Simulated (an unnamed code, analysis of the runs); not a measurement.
# linear Ge chain: one bond drawn out, part 2 of 2

Wanted: the passage from contact to tunnelling in a linear Ge chain.

unnamed code; DFT PBEsol, plane waves, PAW; relaxation of a chain's period (the session's first sound run).

So far, conductance of the junction (G₀): step 4 (transmission, stretch of the bond -0.2 Å) 2.92; step 5 (stretch of the bond 0.3 Å) 2.81; step 7 (stretch of the bond 0.7 Å) 2.04; step 8 (stretch of the bond 1.2 Å) 0.959.

## Step 9: The open system, stretch of the bond 1.8 Å

The bond is now opened by 1.8 Å, the other bonds kept.

The cell differs from the one that the last finished run ended in (c 31.514 → 32.114 Å).

Contents of input.yaml:

```yaml
crystal:
  lattice:
    - [7.5, 0.0, 0.0]
    - [0.0, 7.5, 0.0]
    - [0.0, 0.0, 32.113724135]
  atoms:
    - { symbol: Ge, position: [0.5, 0.5, 0.0] }
    - { symbol: Ge, position: [0.5, 0.5, 0.072611477] }
    - { symbol: Ge, position: [0.5, 0.5, 0.145222954] }
    - { symbol: Ge, position: [0.5, 0.5, 0.21783443] }
    - { symbol: Ge, position: [0.5, 0.5, 0.290445907] }
    - { symbol: Ge, position: [0.5, 0.5, 0.363057384] }
    - { symbol: Ge, position: [0.5, 0.5, 0.491719663] }
    - { symbol: Ge, position: [0.5, 0.5, 0.564331139] }
    - { symbol: Ge, position: [0.5, 0.5, 0.636942616] }
    - { symbol: Ge, position: [0.5, 0.5, 0.709554093] }
    - { symbol: Ge, position: [0.5, 0.5, 0.78216557] }
    - { symbol: Ge, position: [0.5, 0.5, 0.854777046] }
    - { symbol: Ge, position: [0.5, 0.5, 0.927388523] }
kpoints:
  mp_grid: { grid: [1, 1, 4] }
scf:
  occupations: { method: fermi_dirac, width: 0.05 }
hamiltonian:
  xc: pbesol
output:
  transmission:
    e_range: [-2, 2]
    de: 0.035
    kmesh: [1, 1]
    reduced_basis: true
    leads: [[12, 0]]
  dos: { projected: true, e_range: [-4, 3] }
  write_potential: true
  write_density: true
  volumetric_format: npy
  elf: true
```

Command:

```bash
dft run input.yaml --threads 4 --pin off --max-ram 8192MiB --backend cpu --events-out ev --progress --plain --runs-dir out
```

The job ended after 41 s (4 threads of Arm Neoverse V1, shared host; peak memory 3 GiB; 2.5 min of CPU time).

The conductance is 0.275 G₀, with 3 channels a spin open in the lead. The conductance is 0.29 times that of the last run that gave one. The lead's Hamiltonian steps by 115.0 meV, which the program calls too much for a lead. The largest term of the program's error estimate is 6 %.

## Step 10: Landauer integrals

This step: Landauer integrals over the computed T(E), interpolated linearly between its energies (analysis of the runs above).

Numbers from this step:

```
conductance at 300 K, interpolated from T(E) : 0.2746 G₀
thermopower at 300 K                         : -0.7189 μV/K
Lorenz number over L0                        : 0.9761
```

T(E) held rigid; rough near sharp steps of T(E). Table of conductance at 300 K by shift of the leads' level:

shift of the leads' level (eV), conductance at 300 K (G₀) and a bar from the least value:
```
    -1.65      0.074 
    -1.55      0.077 
    -1.45      0.080 #
    -1.40      0.081 #
    -1.30      0.084 #
    -1.20      0.088 ##
    -1.10      0.092 ##
    -1.05      0.096 ###
    -0.95      0.104 ####
    -0.85      0.115 #####
    -0.75      0.126 #######
    -0.65      0.134 ########
    -0.60      0.138 ########
    -0.50      0.148 #########
    -0.40      0.166 ############
    -0.30      0.194 ###############
    -0.20      0.230 ####################
    -0.15      0.247 ######################
    -0.05      0.271 #########################
     0.05      0.274 #########################
     0.15      0.263 ########################
     0.20      0.257 #######################
     0.30      0.248 ######################
     0.40      0.243 ######################
     0.50      0.243 ######################
     0.60      0.247 ######################
     0.65      0.249 ######################
     0.75      0.255 #######################
     0.85      0.261 ########################
     0.95      0.267 #########################
     1.05      0.273 #########################
     1.10      0.275 ##########################
     1.20      0.280 ##########################
     1.30      0.285 ###########################
     1.40      0.290 ###########################
     1.45      0.293 ############################
     1.55      0.301 #############################
     1.65      0.310 ##############################
```

T(E) held rigid; rough near sharp steps of T(E). Thermopower at 300 K against shift of the leads' level:

shift of the leads' level (eV), thermopower at 300 K (μV/K) and a bar from the least value:
```
    -1.65       -2.9 ##################
    -1.55       -2.8 ##################
    -1.45       -2.8 ##################
    -1.40       -2.7 ##################
    -1.30       -2.8 ##################
    -1.20       -3.0 ##################
    -1.10       -5.1 ##############
    -1.05       -5.6 #############
    -0.95       -6.9 ##########
    -0.85       -7.8 #########
    -0.75       -5.2 ##############
    -0.65       -4.0 ################
    -0.60       -4.5 ###############
    -0.50       -6.8 ###########
    -0.40       -9.9 #####
    -0.30      -12.3 
    -0.20      -11.5 ##
    -0.15       -9.4 ######
    -0.05       -3.5 #################
     0.05        1.4 ##########################
     0.15        3.3 ##############################
     0.20        3.2 ##############################
     0.30        2.1 ############################
     0.40        0.7 #########################
     0.50       -0.5 #######################
     0.60       -1.3 #####################
     0.65       -1.5 #####################
     0.75       -1.8 ####################
     0.85       -1.8 ####################
     0.95       -1.6 #####################
     1.05       -1.4 #####################
     1.10       -1.3 #####################
     1.20       -1.2 #####################
     1.30       -1.3 #####################
     1.40       -1.5 #####################
     1.45       -1.7 ####################
     1.55       -2.1 ####################
     1.65       -2.4 ###################
```

The two levels move by half the bias each and T(E) is held rigid. Table of current from the zero-bias T(E) by bias:

```tsv
bias (V)	current from the zero-bias T(E) (μA)
0.000	0
0.100	2.12
0.200	4.21
0.300	6.23
0.400	8.16
0.500	10.0
0.600	11.8
0.700	13.4
0.800	15.0
0.900	16.6
1.000	18.1
1.100	19.6
1.200	21.1
1.300	22.6
1.400	24.1
1.500	25.6
1.600	27.1
1.700	28.5
1.800	30.0
1.900	31.4
2.000	32.9
```

The thermopower is -0.719 μV/K. The Lorenz ratio is 0.98, where the Wiedemann-Franz law gives 1. Moving the level by up to 0.1 eV either way gives -6.6 to 2.7 μV/K.

## Step 11: Transmission, stretch of the bond 2.5 Å

This step: DFT PBEsol, plane waves, PAW; transmission of a junction in a chain (unnamed code).

The bond is now opened by 2.5 Å, the other bonds kept.

The cell differs from the one that the last finished run ended in (c 32.114 → 32.814 Å).

Contents of input.yaml:

```yaml
crystal:
  lattice:
    - [7.5, 0.0, 0.0]
    - [0.0, 7.5, 0.0]
    - [0.0, 0.0, 32.813724135]
  atoms:
    - { symbol: Ge, position: [0.5, 0.5, 0.0] }
    - { symbol: Ge, position: [0.5, 0.5, 0.07106249] }
    - { symbol: Ge, position: [0.5, 0.5, 0.142124979] }
    - { symbol: Ge, position: [0.5, 0.5, 0.213187469] }
    - { symbol: Ge, position: [0.5, 0.5, 0.284249959] }
    - { symbol: Ge, position: [0.5, 0.5, 0.355312449] }
    - { symbol: Ge, position: [0.5, 0.5, 0.502562572] }
    - { symbol: Ge, position: [0.5, 0.5, 0.573625062] }
    - { symbol: Ge, position: [0.5, 0.5, 0.644687551] }
    - { symbol: Ge, position: [0.5, 0.5, 0.715750041] }
    - { symbol: Ge, position: [0.5, 0.5, 0.786812531] }
    - { symbol: Ge, position: [0.5, 0.5, 0.857875021] }
    - { symbol: Ge, position: [0.5, 0.5, 0.92893751] }
kpoints:
  mp_grid: { grid: [1, 1, 4] }
scf:
  occupations: { method: fermi_dirac, width: 0.05 }
hamiltonian:
  xc: pbesol
output:
  transmission:
    e_range: [-2, 2]
    de: 0.035
    kmesh: [1, 1]
    reduced_basis: true
    leads: [[12, 0]]
  dos: { projected: true, e_range: [-4, 3] }
  write_potential: true
  write_density: true
  volumetric_format: npy
```

Wall time 43 s (4 threads); peak memory 3.1 GiB.

The conductance is 0.0543 G₀, with 3 channels a spin open in the lead. The conductance is 0.20 times that of the last run that gave one. The lead's Hamiltonian steps by 117.4 meV, which the program calls too much for a lead. The largest term of the program's error estimate is 8 %.

## Step 12: Transmission between the leads, stretch of the bond 3.3 Å

The bond is now opened by 3.3 Å, the other bonds kept.

The cell differs from the one that the last finished run ended in (c 32.814 → 33.614 Å).

input.yaml, the sections that differ from step 11:

```yaml
crystal:
  lattice:
    - [7.5, 0.0, 0.0]
    - [0.0, 7.5, 0.0]
    - [0.0, 0.0, 33.613724135]
  atoms:
    - { symbol: Ge, position: [0.5, 0.5, 0.0] }
    - { symbol: Ge, position: [0.5, 0.5, 0.069371216] }
    - { symbol: Ge, position: [0.5, 0.5, 0.138742433] }
    - { symbol: Ge, position: [0.5, 0.5, 0.208113649] }
    - { symbol: Ge, position: [0.5, 0.5, 0.277484866] }
    - { symbol: Ge, position: [0.5, 0.5, 0.346856082] }
    - { symbol: Ge, position: [0.5, 0.5, 0.514401485] }
    - { symbol: Ge, position: [0.5, 0.5, 0.583772701] }
    - { symbol: Ge, position: [0.5, 0.5, 0.653143918] }
    - { symbol: Ge, position: [0.5, 0.5, 0.722515134] }
    - { symbol: Ge, position: [0.5, 0.5, 0.791886351] }
    - { symbol: Ge, position: [0.5, 0.5, 0.861257567] }
    - { symbol: Ge, position: [0.5, 0.5, 0.930628784] }
# kpoints, scf, hamiltonian, output: as in step 11
```

The job ended after 43 s (4 threads; peak memory 3.2 GiB; 2.6 min of CPU time).

The transmission, one spin by energy, zero at the Fermi level:

energy (eV), transmission, one spin and a bar:
```
   -2.000     0.0012 
   -1.895     0.0013 
   -1.790     0.0014 
   -1.685     0.0016 
   -1.615     0.0016 
   -1.510     0.0018 #
   -1.405     0.0019 #
   -1.300     0.0021 #
   -1.195     0.0022 #
   -1.090     0.0024 #
   -0.985     0.0027 ##
   -0.915     0.0029 ##
   -0.810     0.0033 ##
   -0.705     0.0036 ##
   -0.600     0.0040 ###
   -0.495     0.0044 ###
   -0.390     0.0050 ####
   -0.285     0.0058 #####
   -0.215     0.0064 #####
   -0.110     0.0075 ######
   -0.005     0.0083 #######
    0.100     0.0086 ########
    0.205     0.0089 ########
    0.310     0.0092 ########
    0.415     0.0098 #########
    0.485     0.0102 #########
    0.590     0.0109 ##########
    0.695     0.0118 ###########
    0.800     0.0127 ############
    0.905     0.0137 #############
    1.010     0.0148 ##############
    1.115     0.0160 ###############
    1.185     0.0168 ################
    1.290     0.0182 #################
    1.395     0.0197 ###################
    1.500     0.0215 #####################
    1.605     0.0235 #######################
    1.710     0.0258 #########################
    1.815     0.0285 ############################
    1.885     0.0306 ##############################
```

The conductance is 0.00824 G₀, with 3 channels a spin open in the lead. The conductance is 0.15 times that of the last run that gave one. The lead's Hamiltonian steps by 117.8 meV, which the program calls too much for a lead. The largest term of the program's error estimate is 14 %.

## Step 13: The open system, stretch of the bond 4.2 Å

The bond is now opened by 4.2 Å, the other bonds kept.

The cell differs from the one that the last finished run ended in (c 33.614 → 34.514 Å).

input.yaml, the sections that differ from step 12:

```yaml
crystal:
  lattice:
    - [7.5, 0.0, 0.0]
    - [0.0, 7.5, 0.0]
    - [0.0, 0.0, 34.513724135]
  atoms:
    - { symbol: Ge, position: [0.5, 0.5, 0.0] }
    - { symbol: Ge, position: [0.5, 0.5, 0.067562252] }
    - { symbol: Ge, position: [0.5, 0.5, 0.135124504] }
    - { symbol: Ge, position: [0.5, 0.5, 0.202686757] }
    - { symbol: Ge, position: [0.5, 0.5, 0.270249009] }
    - { symbol: Ge, position: [0.5, 0.5, 0.337811261] }
    - { symbol: Ge, position: [0.5, 0.5, 0.527064235] }
    - { symbol: Ge, position: [0.5, 0.5, 0.594626487] }
    - { symbol: Ge, position: [0.5, 0.5, 0.662188739] }
    - { symbol: Ge, position: [0.5, 0.5, 0.729750991] }
    - { symbol: Ge, position: [0.5, 0.5, 0.797313243] }
    - { symbol: Ge, position: [0.5, 0.5, 0.864875496] }
    - { symbol: Ge, position: [0.5, 0.5, 0.932437748] }
# kpoints, scf, hamiltonian, output: as in step 12
```

The job ended after 39 s (4 threads; peak memory 3.2 GiB; 2.4 min of CPU time).

The conductance is 0.00102 G₀, with 3 channels a spin open in the lead. The conductance is 0.12 times that of the last run that gave one. The lead's Hamiltonian steps by 117.8 meV, which the program calls too much for a lead. The largest term of the program's error estimate is 21 %.

## Step 14: The series together

Times are for 4 threads of Arm Neoverse V1, shared host. The runs compared:

```tsv
no.	stretch of the bond (Å)	conductance at 300 K (G₀)	time	memory (GiB)
1	-0.2	2.921	38 s	2.9
2	0.3	2.813	38 s	2.9
3	0.7	2.045	40 s	3.0
4	1.2	0.9591	40 s	3.0
5	1.8	0.2748	41 s	3.0
6	2.5	0.05430	43 s	3.1
7	3.3	0.008240	43 s	3.2
8	4.2	0.001024	39 s	3.2
```

The runs together. The transmission by energy, zero at the Fermi level:

```tsv
energy (eV)	-0.2	0.3	1.2	1.8	3.3	4.2
-2.0000	0.961	0.908	0.252	0.0634	0.00122	1.1e-4
-1.7550	0.965	0.915	0.270	0.0708	0.00149	1.4e-4
-1.5100	0.967	0.919	0.285	0.0779	0.00178	1.8e-4
-1.2650	0.968	0.923	0.300	0.0854	0.00213	2.2e-4
-0.9850	2.50	1.85	0.351	0.0999	0.00270	3.0e-4
-0.7400	2.75	2.41	0.466	0.128	0.00351	4.0e-4
-0.4950	2.85	2.58	0.537	0.148	0.00438	5.2e-4
-0.2500	2.91	2.77	0.788	0.211	0.00609	7.3e-4
-0.0750	2.92	2.82	0.960	0.270	0.00780	9.5e-4
-0.0400	2.92	2.82	0.968	0.275	0.00805	9.9e-4
-0.0050	2.92	2.81	0.967	0.277	0.00825	0.00102
0.2400	2.90	2.77	0.843	0.253	0.00899	0.00122
0.4850	2.89	2.71	0.769	0.243	0.0102	0.00151
0.7650	2.87	2.69	0.771	0.256	0.0124	0.00199
1.0100	2.87	2.68	0.782	0.271	0.0148	0.00256
1.2550	2.86	2.67	0.781	0.282	0.0177	0.00331
1.5000	2.86	2.66	0.787	0.297	0.0215	0.00437
1.7450	2.86	2.67	0.820	0.321	0.0267	0.00592
```

## Step 15: The trend

This step: exponential fit of the tunnelling conductance (analysis of the runs above).

A straight line through the logarithm tests for exponential decay.

The conductance of the junction by stretch of one bond:

```tsv
stretch of one bond (Å)	conductance of the junction (G₀)
1.800	0.275
2.500	0.0543
3.300	0.00824
4.200	0.00102
```

Least-squares line through the logarithm of the conductance of the junction (ln values against stretch of one bond). The fit:

```tsv
slope	intercept	r.m.s. residual	points
-2.333	2.91	0.007185	4
```

By hand, from the two widest gaps: β = ln(0.00824 / 0.00102) / 0.9 Å = 2.32 per Å. With G ∝ exp(−2κd), κ = 1.159 Å⁻¹, and a flat barrier of ħ²κ²/2m = 3.81 eV·Å² × κ² = 5.11 eV would give it.

## Step 16: A varied input: scf.mixing.preconditioner = "none"

This step: DFT PBEsol, plane waves, PAW; transmission of a junction in a chain; changed: scf.mixing.preconditioner = "none" (unnamed code).

The atoms of the transmission run (1.2 Å) are kept and the input is varied, to see whether the result depends on it.

input.yaml, the sections that differ from step 13:

```yaml
crystal:
  lattice:
    - [7.5, 0.0, 0.0]
    - [0.0, 7.5, 0.0]
    - [0.0, 0.0, 31.513724135]
  atoms:
    - { symbol: Ge, position: [0.5, 0.5, 0.0] }
    - { symbol: Ge, position: [0.5, 0.5, 0.07399395] }
    - { symbol: Ge, position: [0.5, 0.5, 0.1479879] }
    - { symbol: Ge, position: [0.5, 0.5, 0.221981851] }
    - { symbol: Ge, position: [0.5, 0.5, 0.295975801] }
    - { symbol: Ge, position: [0.5, 0.5, 0.369969751] }
    - { symbol: Ge, position: [0.5, 0.5, 0.482042349] }
    - { symbol: Ge, position: [0.5, 0.5, 0.556036299] }
    - { symbol: Ge, position: [0.5, 0.5, 0.630030249] }
    - { symbol: Ge, position: [0.5, 0.5, 0.704024199] }
    - { symbol: Ge, position: [0.5, 0.5, 0.778018149] }
    - { symbol: Ge, position: [0.5, 0.5, 0.8520121] }
    - { symbol: Ge, position: [0.5, 0.5, 0.92600605] }
scf:
  occupations: { method: fermi_dirac, width: 0.05 }
  mixing: { preconditioner: none }
# kpoints, hamiltonian, output: as in step 13
```

Elapsed: 42 s, on 4 threads; peak memory 3 GiB; 2.6 min of CPU time.

Numbers from this step:

```
energy at zero smearing                                      : -55272.1987 eV
transmission at the energy nearest the Fermi level, one spin : 0.9666
step of the lead's Hamiltonian                               : 102.8 meV
conductance of the junction                                  : 0.9592 G₀
```

Table of transmission, one spin by energy, zero at the Fermi level:

```tsv
energy (eV)	transmission, one spin
-2.000	0.252
-1.790	0.268
-1.615	0.279
-1.405	0.292
-1.195	0.304
-0.985	0.351
-0.810	0.443
-0.600	0.494
-0.390	0.617
-0.215	0.835
-0.040	0.968
-0.005	0.967
0.205	0.861
0.415	0.780
0.590	0.764
0.800	0.773
1.010	0.782
1.185	0.781
1.395	0.782
1.605	0.797
1.815	0.835
```

It took 42 s against 40 s for the run it varies, and the conductance is 0.959 G₀ against 0.959 G₀.

The transmission at the energy nearest the Fermi level, one spin, channels at the energy nearest the Fermi level, one spin, step of the lead's Hamiltonian and conductance of the lead as this run defines it stay within 0.2 % plus 0.001 of the run it varies.

## Step 17: What came out

| Property | Result |
| --- | --- |
| conductance, bond stretched by -0.2 Å | 2.92 G₀ |
| conductance, bond stretched by 0.3 Å | 2.81 G₀ |
| conductance, bond stretched by 0.7 Å | 2.04 G₀ |
| conductance, bond stretched by 1.2 Å | 0.959 G₀ |
| conductance, bond stretched by 1.8 Å | 0.275 G₀ |
| conductance, bond stretched by 2.5 Å | 0.0543 G₀ |
| conductance, bond stretched by 3.3 Å | 0.00824 G₀ |
| conductance, bond stretched by 4.2 Å | 0.00102 G₀ |
| mean slope of −ln G over the 4 widest gaps | 2.33 per Å, one decade in 0.99 Å |

In words: The conductance falls from 2.92 G₀ to 0.00102 G₀ as the bond goes from -0.2 to 4.2 Å of stretch. If the last points tunnel through a flat barrier, the slope of 2.33 per Å, fitted over the 4 widest gaps, answers to an apparent barrier of 5.2 eV; this is no work function, since the chain's confinement and orbital character enter. The other bonds were kept at the relaxed length, so the jump to contact of a real chain is absent. Transport is coherent and elastic here: the atoms are frozen, so scattering by vibrations plays no part. In 8 runs the program finds the step of the lead's Hamiltonian too large, so longer leads may change the transmission. One term of the program's error estimate for a conductance, of a junction or of the perfect wire, reaches 21 % in this session. The lead's cell of one atom keeps the chain straight and evenly spaced; a zigzag or dimerised form may lie lower.

[Logs are printed without paths, hosts, clocks, repeated set-up lines and the standing remarks that a program may print on its own settings, such as how far it seeks lower states.]

[Hosts, paths, dates, database ids (printed as entryN), source tags and the programs' standing remarks are cut or masked in the printed files.]
